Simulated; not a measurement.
# Current across vacuum gaps: Ta(110) / 4.0 Å vacuum / Ta(110) and others, part 2 of 2

Wanted: the decay constant and apparent barrier from a series of gaps about Ta(110) / 4.0 Å vacuum / Ta(110).

unnamed code; plane-wave DFT, PBE, PAW files; density and current solved under bias between two reservoirs (Landauer), atoms on ideal sites.

So far. Step 2 (The sweep at 4.0 Å): I/V at 0.4 V is 0.4344 G0 per cell.

## 3. The sweep at 5.5 Å, gap 5.5 A, plane to plane

The electrodes are moved to 5.5 Å; the physical settings stay.

The cell differs from the one that the last finished run ended in (c 64.705 → 66.205 Å).

The input, input.yaml:

```yaml
crystal:
  lattice:
    - [1.65128, -2.3352625713, 0.0]
    - [1.65128, 2.3352625713, 0.0]
    - [0.0, 0.0, 66.2052514255]
  atoms:
    - { symbol: Ta, position: [0.0, 0.0, 0.1057317939] }
    - { symbol: Ta, position: [0.5, 0.5, 0.1410048655] }
    - { symbol: Ta, position: [0.0, 0.0, 0.176277937] }
    - { symbol: Ta, position: [0.5, 0.5, 0.2115510086] }
    - { symbol: Ta, position: [0.0, 0.0, 0.2468240802] }
    - { symbol: Ta, position: [0.5, 0.5, 0.2820971517] }
    - { symbol: Ta, position: [0.0, 0.0, 0.3173702233] }
    - { symbol: Ta, position: [0.5, 0.5, 0.3526432948] }
    - { symbol: Ta, position: [0.0, 0.0, 0.3879163664] }
    - { symbol: Ta, position: [0.5, 0.5, 0.423189438] }
    - { symbol: Ta, position: [0.0, 0.0, 0.4584625095] }
    - { symbol: Ta, position: [0.0, 0.0, 0.5415374905] }
    - { symbol: Ta, position: [0.5, 0.5, 0.576810562] }
    - { symbol: Ta, position: [0.0, 0.0, 0.6120836336] }
    - { symbol: Ta, position: [0.5, 0.5, 0.6473567052] }
    - { symbol: Ta, position: [0.0, 0.0, 0.6826297767] }
    - { symbol: Ta, position: [0.5, 0.5, 0.7179028483] }
    - { symbol: Ta, position: [0.0, 0.0, 0.7531759198] }
    - { symbol: Ta, position: [0.5, 0.5, 0.7884489914] }
    - { symbol: Ta, position: [0.0, 0.0, 0.823722063] }
    - { symbol: Ta, position: [0.5, 0.5, 0.8589951345] }
    - { symbol: Ta, position: [0.0, 0.0, 0.8942682061] }
kpoints:
  mp_grid: { grid: [7, 7, 1] }
hamiltonian:
  xc: pbe
scf:
  occupations: { method: fermi_dirac, width: 0.1 }
  max_iter: 80
output:
  current_voltage:
    leads: [[4, 6], [15, 17]]
    bias: [0.4, 0.8]
    kmesh: [16, 16]
    de: 0.036
    electrode_ends: [10, 11]
  write_potential: true
  write_density: true
  volumetric_format: npy
```

Run with:

```sh
$ dft run input.yaml --threads 4 --pin off --max-ram 15360MiB --backend cpu --events-out ev --progress --plain --runs-dir out
```

Numbers of over 12 decimals in the logs are rounded to 6 here.

The program printed:

```text
[...]
Crystal: 22 atoms, lattice volume = 510.598 Å³
Basis set: ecut = 420 eV, 10011 PW (Γ)
Bands: 172, of which v1, the nominal top of the filled ones, is band 143 counted from 1 (142 counted from 0)
Symmetry: 8 space group operations
[...]
k-points: 16 of 49
[...]
SCF iter   1: F=—  HF=-218506.341593 eV  |F-HF|=—  |Δ(HF+E_count)|=         —  Δρ=1.53e-2  dr2=1.36e2  ethr=1.77e-3  ⟨swp⟩=7.9  Hψ=12421  notcnv=0  defer=23
[...]
SCF iter   8: F=-218505.607102 eV  HF=-218505.607102 eV  |F-HF|=2.09e-8  |Δ(HF+E_count)|=   3.48e-8  Δρ=1.82e-6  dr2=4.77e-8  ethr=3.50e-11  ⟨swp⟩=15.4  Hψ=10415  notcnv=0
SCF 1 converged in 8 iterations: F = -218505.607102 eV  dr2 = 4.77e-8
[...]
bias +0 V, iteration  1: dr2 2.88e-1 eV, mean Fermi level 13.5143 eV
bias +0 V, iteration  2: dr2 9.27e-4 eV, mean Fermi level 13.5148 eV
bias +0 V, iteration  3: dr2 2.39e-4 eV, mean Fermi level 13.5149 eV
bias +0 V, iteration  4: dr2 1.02e-5 eV, mean Fermi level 13.5151 eV
bias +0 V, iteration  5: dr2 5.87e-7 eV, mean Fermi level 13.5152 eV
bias +0 V, iteration  6: dr2 4.83e-8 eV, mean Fermi level 13.5152 eV
bias +0.4 V, iteration  1: dr2 4.97e2 eV, mean Fermi level 13.5386 eV
bias +0.4 V, iteration  2: dr2 4.07e1 eV, mean Fermi level 13.5174 eV
bias +0.4 V, iteration  3: dr2 7.26e-1 eV, mean Fermi level 13.5167 eV
bias +0.4 V, iteration  4: dr2 5.70e-3 eV, mean Fermi level 13.5160 eV
bias +0.4 V, iteration  5: dr2 9.32e-5 eV, mean Fermi level 13.5160 eV
bias +0.4 V, iteration  6: dr2 1.22e-5 eV, mean Fermi level 13.5160 eV
bias +0.4 V, iteration  7: dr2 1.06e-6 eV, mean Fermi level 13.5160 eV
bias +0.4 V, iteration  8: dr2 1.13e-7 eV, mean Fermi level 13.5160 eV
bias +0.4 V, iteration  9: dr2 3.35e-9 eV, mean Fermi level 13.5160 eV
bias +0.8 V, iteration  1: dr2 1.25e0 eV, mean Fermi level 13.5166 eV
bias +0.8 V, iteration  2: dr2 9.81e-2 eV, mean Fermi level 13.5156 eV
bias +0.8 V, iteration  3: dr2 1.05e-2 eV, mean Fermi level 13.5160 eV
bias +0.8 V, iteration  4: dr2 1.68e-3 eV, mean Fermi level 13.5160 eV
bias +0.8 V, iteration  5: dr2 4.61e-5 eV, mean Fermi level 13.5160 eV
bias +0.8 V, iteration  6: dr2 1.10e-5 eV, mean Fermi level 13.5160 eV
bias +0.8 V, iteration  7: dr2 4.83e-7 eV, mean Fermi level 13.5160 eV
bias +0.8 V, iteration  8: dr2 1.94e-7 eV, mean Fermi level 13.5160 eV
bias +0.8 V, iteration  9: dr2 1.05e-8 eV, mean Fermi level 13.5160 eV
transmission: 310 of 3066 steps passed
transmission: 614 of 3066 steps passed
[...]
transmission: 3066 of 3066 steps passed
[...]
SCF converged after 8 iterations
Free energy (F): -218505.607102 eV
[...]
Internal energy: -218504.724321 eV  (E = F + TS)
E sigma→0 (E₀):  -218505.165712 eV
Entropy (-TS):   -0.882781 eV (-40.126 meV/atom)
Fermi energy:    13.508075 eV
[...]
--- Band table (eV; the first three rows and the last of 16) ---
  k-point 0: bands = [... 139 lower, 13.8623, 14.0388, 14.0397, 14.0594, 14.0595, 14.1016, 14.1829, 14.1892, ... 25 higher]
  k-point 1: bands = [... 139 lower, 13.5506, 13.5507, 13.6320, 13.7292, 13.7367, 13.7929, 13.7959, 13.8151, ... 25 higher]
  k-point 2: bands = [... 139 lower, 13.0809, 13.1136, 13.1234, 13.1469, 13.1601, 13.1799, 13.1910, 13.2412, ... 25 higher]
  k-point 15: bands = [... 139 lower, 14.2423, 14.7526, 14.7546, 14.8535, 14.9635, 14.9711, 15.0472, 15.4742, ... 25 higher]
--- Current–voltage curve ---
[...]
electrodes : end at 30.35 and 35.85 Å
  density    : 276 bands, filled at a thermal energy of 1.000e-1 eV; current at 300 K
[...]
At 0 V the conductance is 1.8634e-5 S, 2.4161e14 S/m².
```

It took 18 min on 4 threads of Arm Neoverse V1, shared host; peak memory 4.7 GiB; 58 min of CPU time.

Numbers from this step:

```
free energy                               : -218505.6071 eV
energy at zero smearing                   : -218505.1657 eV
Fermi energy                              : 13.51 eV
conductance at 0 V                        : 2.42e14 S/m²
conductance at 0 V per cell               : 0.2405 G₀
current at 0.4 V                          : 4.61e-6 A
voltage drop at 0.4 V                     : 0.3533 V
current at 0.8 V                          : 5.19e-6 A
voltage drop at 0.8 V                     : 0.7487 V
I/V at the lowest positive bias, per cell : 0.1486 G₀
```

Cell area 7.712 Å². The current through one cell, I by bias:

| bias (V) | current through one cell, I (μA) |
| --- | --- |
| 0.000 | 0 |
| 0.400 | 4.61 |
| 0.800 | 5.19 |

Curves for up to five of the biases; the window between the two Fermi levels is ±V/2. The transmission per spin, zone mean by energy, zero at the mean Fermi level; read off at these points:

| energy (eV) | 0 V | 0.4 V | 0.8 V |
| --- | --- | --- | --- |
| -0.684 | - | - | 0.0714 |
| -0.612 | - | - | 0.0985 |
| -0.540 | - | - | 0.0922 |
| -0.504 | - | - | 0.108 |
| -0.432 | - | 0.157 | 0.120 |
| -0.360 | - | 0.144 | 0.106 |
| -0.288 | 0.242 | 0.162 | 0.0894 |
| -0.252 | 0.265 | 0.160 | 0.0937 |
| -0.216 | 0.252 | 0.155 | 0.0949 |
| -0.180 | 0.239 | 0.155 | 0.0774 |
| -0.108 | 0.247 | 0.169 | 0.0711 |
| -0.036 | 0.255 | 0.154 | 0.0712 |
| 0.000 | 0.240 | 0.154 | 0.0738 |
| 0.036 | 0.225 | 0.138 | 0.0784 |
| 0.108 | 0.206 | 0.141 | 0.0854 |
| 0.180 | 0.158 | 0.130 | 0.0827 |
| 0.216 | 0.158 | 0.126 | 0.0984 |
| 0.288 | 0.165 | 0.111 | 0.0732 |
| 0.360 | - | 0.113 | 0.0649 |
| 0.432 | - | 0.103 | 0.0508 |
| 0.504 | - | - | 0.0388 |
| 0.540 | - | - | 0.0402 |
| 0.612 | - | - | 0.0407 |
| 0.684 | - | - | 0.0399 |

Table of open channels of the leads at 0 V, zone mean by energy, zero at the Fermi level:

| energy (eV) | channels left | channels right |
| --- | --- | --- |
| -0.288 | 2.02 | 2.02 |
| -0.252 | 2.14 | 2.14 |
| -0.216 | 2.04 | 2.04 |
| -0.180 | 1.97 | 1.97 |
| -0.144 | 2.00 | 2.00 |
| -0.108 | 2.00 | 2.00 |
| -0.072 | 1.92 | 1.92 |
| -0.036 | 1.86 | 1.86 |
| 0.000 | 1.71 | 1.71 |
| 0.036 | 1.67 | 1.67 |
| 0.072 | 1.63 | 1.63 |
| 0.108 | 1.62 | 1.62 |
| 0.144 | 1.52 | 1.52 |
| 0.180 | 1.52 | 1.52 |
| 0.216 | 1.44 | 1.44 |
| 0.252 | 1.38 | 1.38 |
| 0.288 | 1.40 | 1.40 |

Table of Hartree potential energy less that at 0 V, planar mean by z:

| z (Å) | 0.4 V (eV) | 0.8 V (eV) |
| --- | --- | --- |
| 2 | 0.0831 | 0.167 |
| 4 | 0.163 | 0.327 |
| 6 | 0.204 | 0.406 |
| 8 | 0.200 | 0.400 |
| 10 | 0.201 | 0.401 |
| 12 | 0.201 | 0.401 |
| 14 | 0.199 | 0.399 |
| 16 | 0.195 | 0.396 |
| 18 | 0.188 | 0.387 |
| 20 | 0.175 | 0.371 |
| 22 | 0.166 | 0.360 |
| 24 | 0.174 | 0.372 |
| 26 | 0.179 | 0.371 |
| 28 | 0.181 | 0.381 |
| 30 | 0.174 | 0.352 |
| 32 | 0.0821 | 0.195 |
| 34 | -0.0769 | -0.174 |
| 36 | -0.173 | -0.358 |
| 38 | -0.173 | -0.368 |
| 40 | -0.179 | -0.369 |
| 42 | -0.174 | -0.368 |
| 44 | -0.171 | -0.368 |
| 46 | -0.179 | -0.379 |
| 48 | -0.189 | -0.389 |
| 50 | -0.194 | -0.395 |
| 52 | -0.197 | -0.397 |
| 54 | -0.199 | -0.399 |
| 56 | -0.200 | -0.400 |
| 58 | -0.199 | -0.398 |
| 60 | -0.201 | -0.403 |
| 62 | -0.170 | -0.340 |
| 64 | -0.0908 | -0.181 |
| 66 | -0.00811 | -0.0154 |

I/V at 0.4 V is 0.1486 G0 per cell, against 0.4344 at 4 Å. The conductance at 0 V is 1.6 times that: the 0 V transmission averaged over ±0.2 eV is 0.22; the step from there to 0.15 is the change of the transmission under bias.

By hand for the two widest gaps: β = ln(0.434/0.149) / (5.5 − 4) Å = 0.715 Å⁻¹, and ħ²β²/8m = 0.9525 eV Å² × β² = 0.487 eV.

## 4. Differences of the sweep at 4.0 Å

This step: plane-wave DFT, PBE, PAW files; density and current solved under bias between two reservoirs (Landauer), differences of the sweep.

Table of dI/dV by differences by bias:

| bias (V) | dI/dV by differences (G0 a cell) |
| --- | --- |
| 0.200 | 0.434 |
| 0.600 | 0.156 |

## 5. Differences of the sweep at 5.5 Å

The dI/dV by differences by bias:

| bias (V) | dI/dV by differences (G0 a cell) |
| --- | --- |
| 0.200 | 0.149 |
| 0.600 | 0.0190 |

## 6. Fit against the gap

This step: plane-wave DFT, PBE, PAW files; density and current solved under bias between two reservoirs (Landauer), atoms on ideal sites; fit of ln against the gap.

The conductance at 0 V by gap:

| gap (Å) | conductance at 0 V (S/m²) |
| --- | --- |
| 4.000 | 5.1e14 |
| 5.500 | 2.4e14 |

The current at 0.8 V by gap:

| gap (Å) | current at 0.8 V (μA) |
| --- | --- |
| 4.000 | 18.3 |
| 5.500 | 5.19 |

## 7. Results

```yaml
i_v_at_0p4_v_gap_4_a: 0.4344 G0 per cell
i_v_at_0p4_v_gap_5p5_a: 0.1486 G0 per cell
decay_constant_beta_between_the_two_widest_gaps: 0.715 Å⁻¹
apparent_barrier_2beta_2_8m_from_the_widest_gaps: 0.487 eV
```

Between the two widest gaps the current (at 0.4 V) falls by a factor of 2.0 per ångström (β = 0.72 Å⁻¹), an apparent barrier of 0.49 eV. The gaps are counted from plane to plane of nuclei. That is far under a work function; overlap of the surface potentials can't be assumed to explain it, and resonant states of the two faces may carry the current. The conductance at 0 V is 1.6 times I/V at 5.5 Å. At 5.5 Å the 0 V transmission averaged over ±0.2 eV is 0.22; the step from there to 0.15 is the change of the transmission under bias. The decay is taken from the current. At 0.8 V the share of the bias that falls between the cuts in the two leads rises from 83 % at 4 Å to 93.6 % at 5.5 Å. On every other k-point the current at 4 Å differs by up to 14 % (at 0.4 V), so the mesh isn't converged. Spin-orbit coupling is left out, which matters for Ta.

[Logs are printed without paths, hosts, clocks, repeated set-up lines and the standing remarks that a program may print on its own settings, such as how far it seeks lower states.]

[Hosts, paths, dates, database ids (printed as entryN), source tags and the programs' standing remarks are cut or masked in the printed files.]
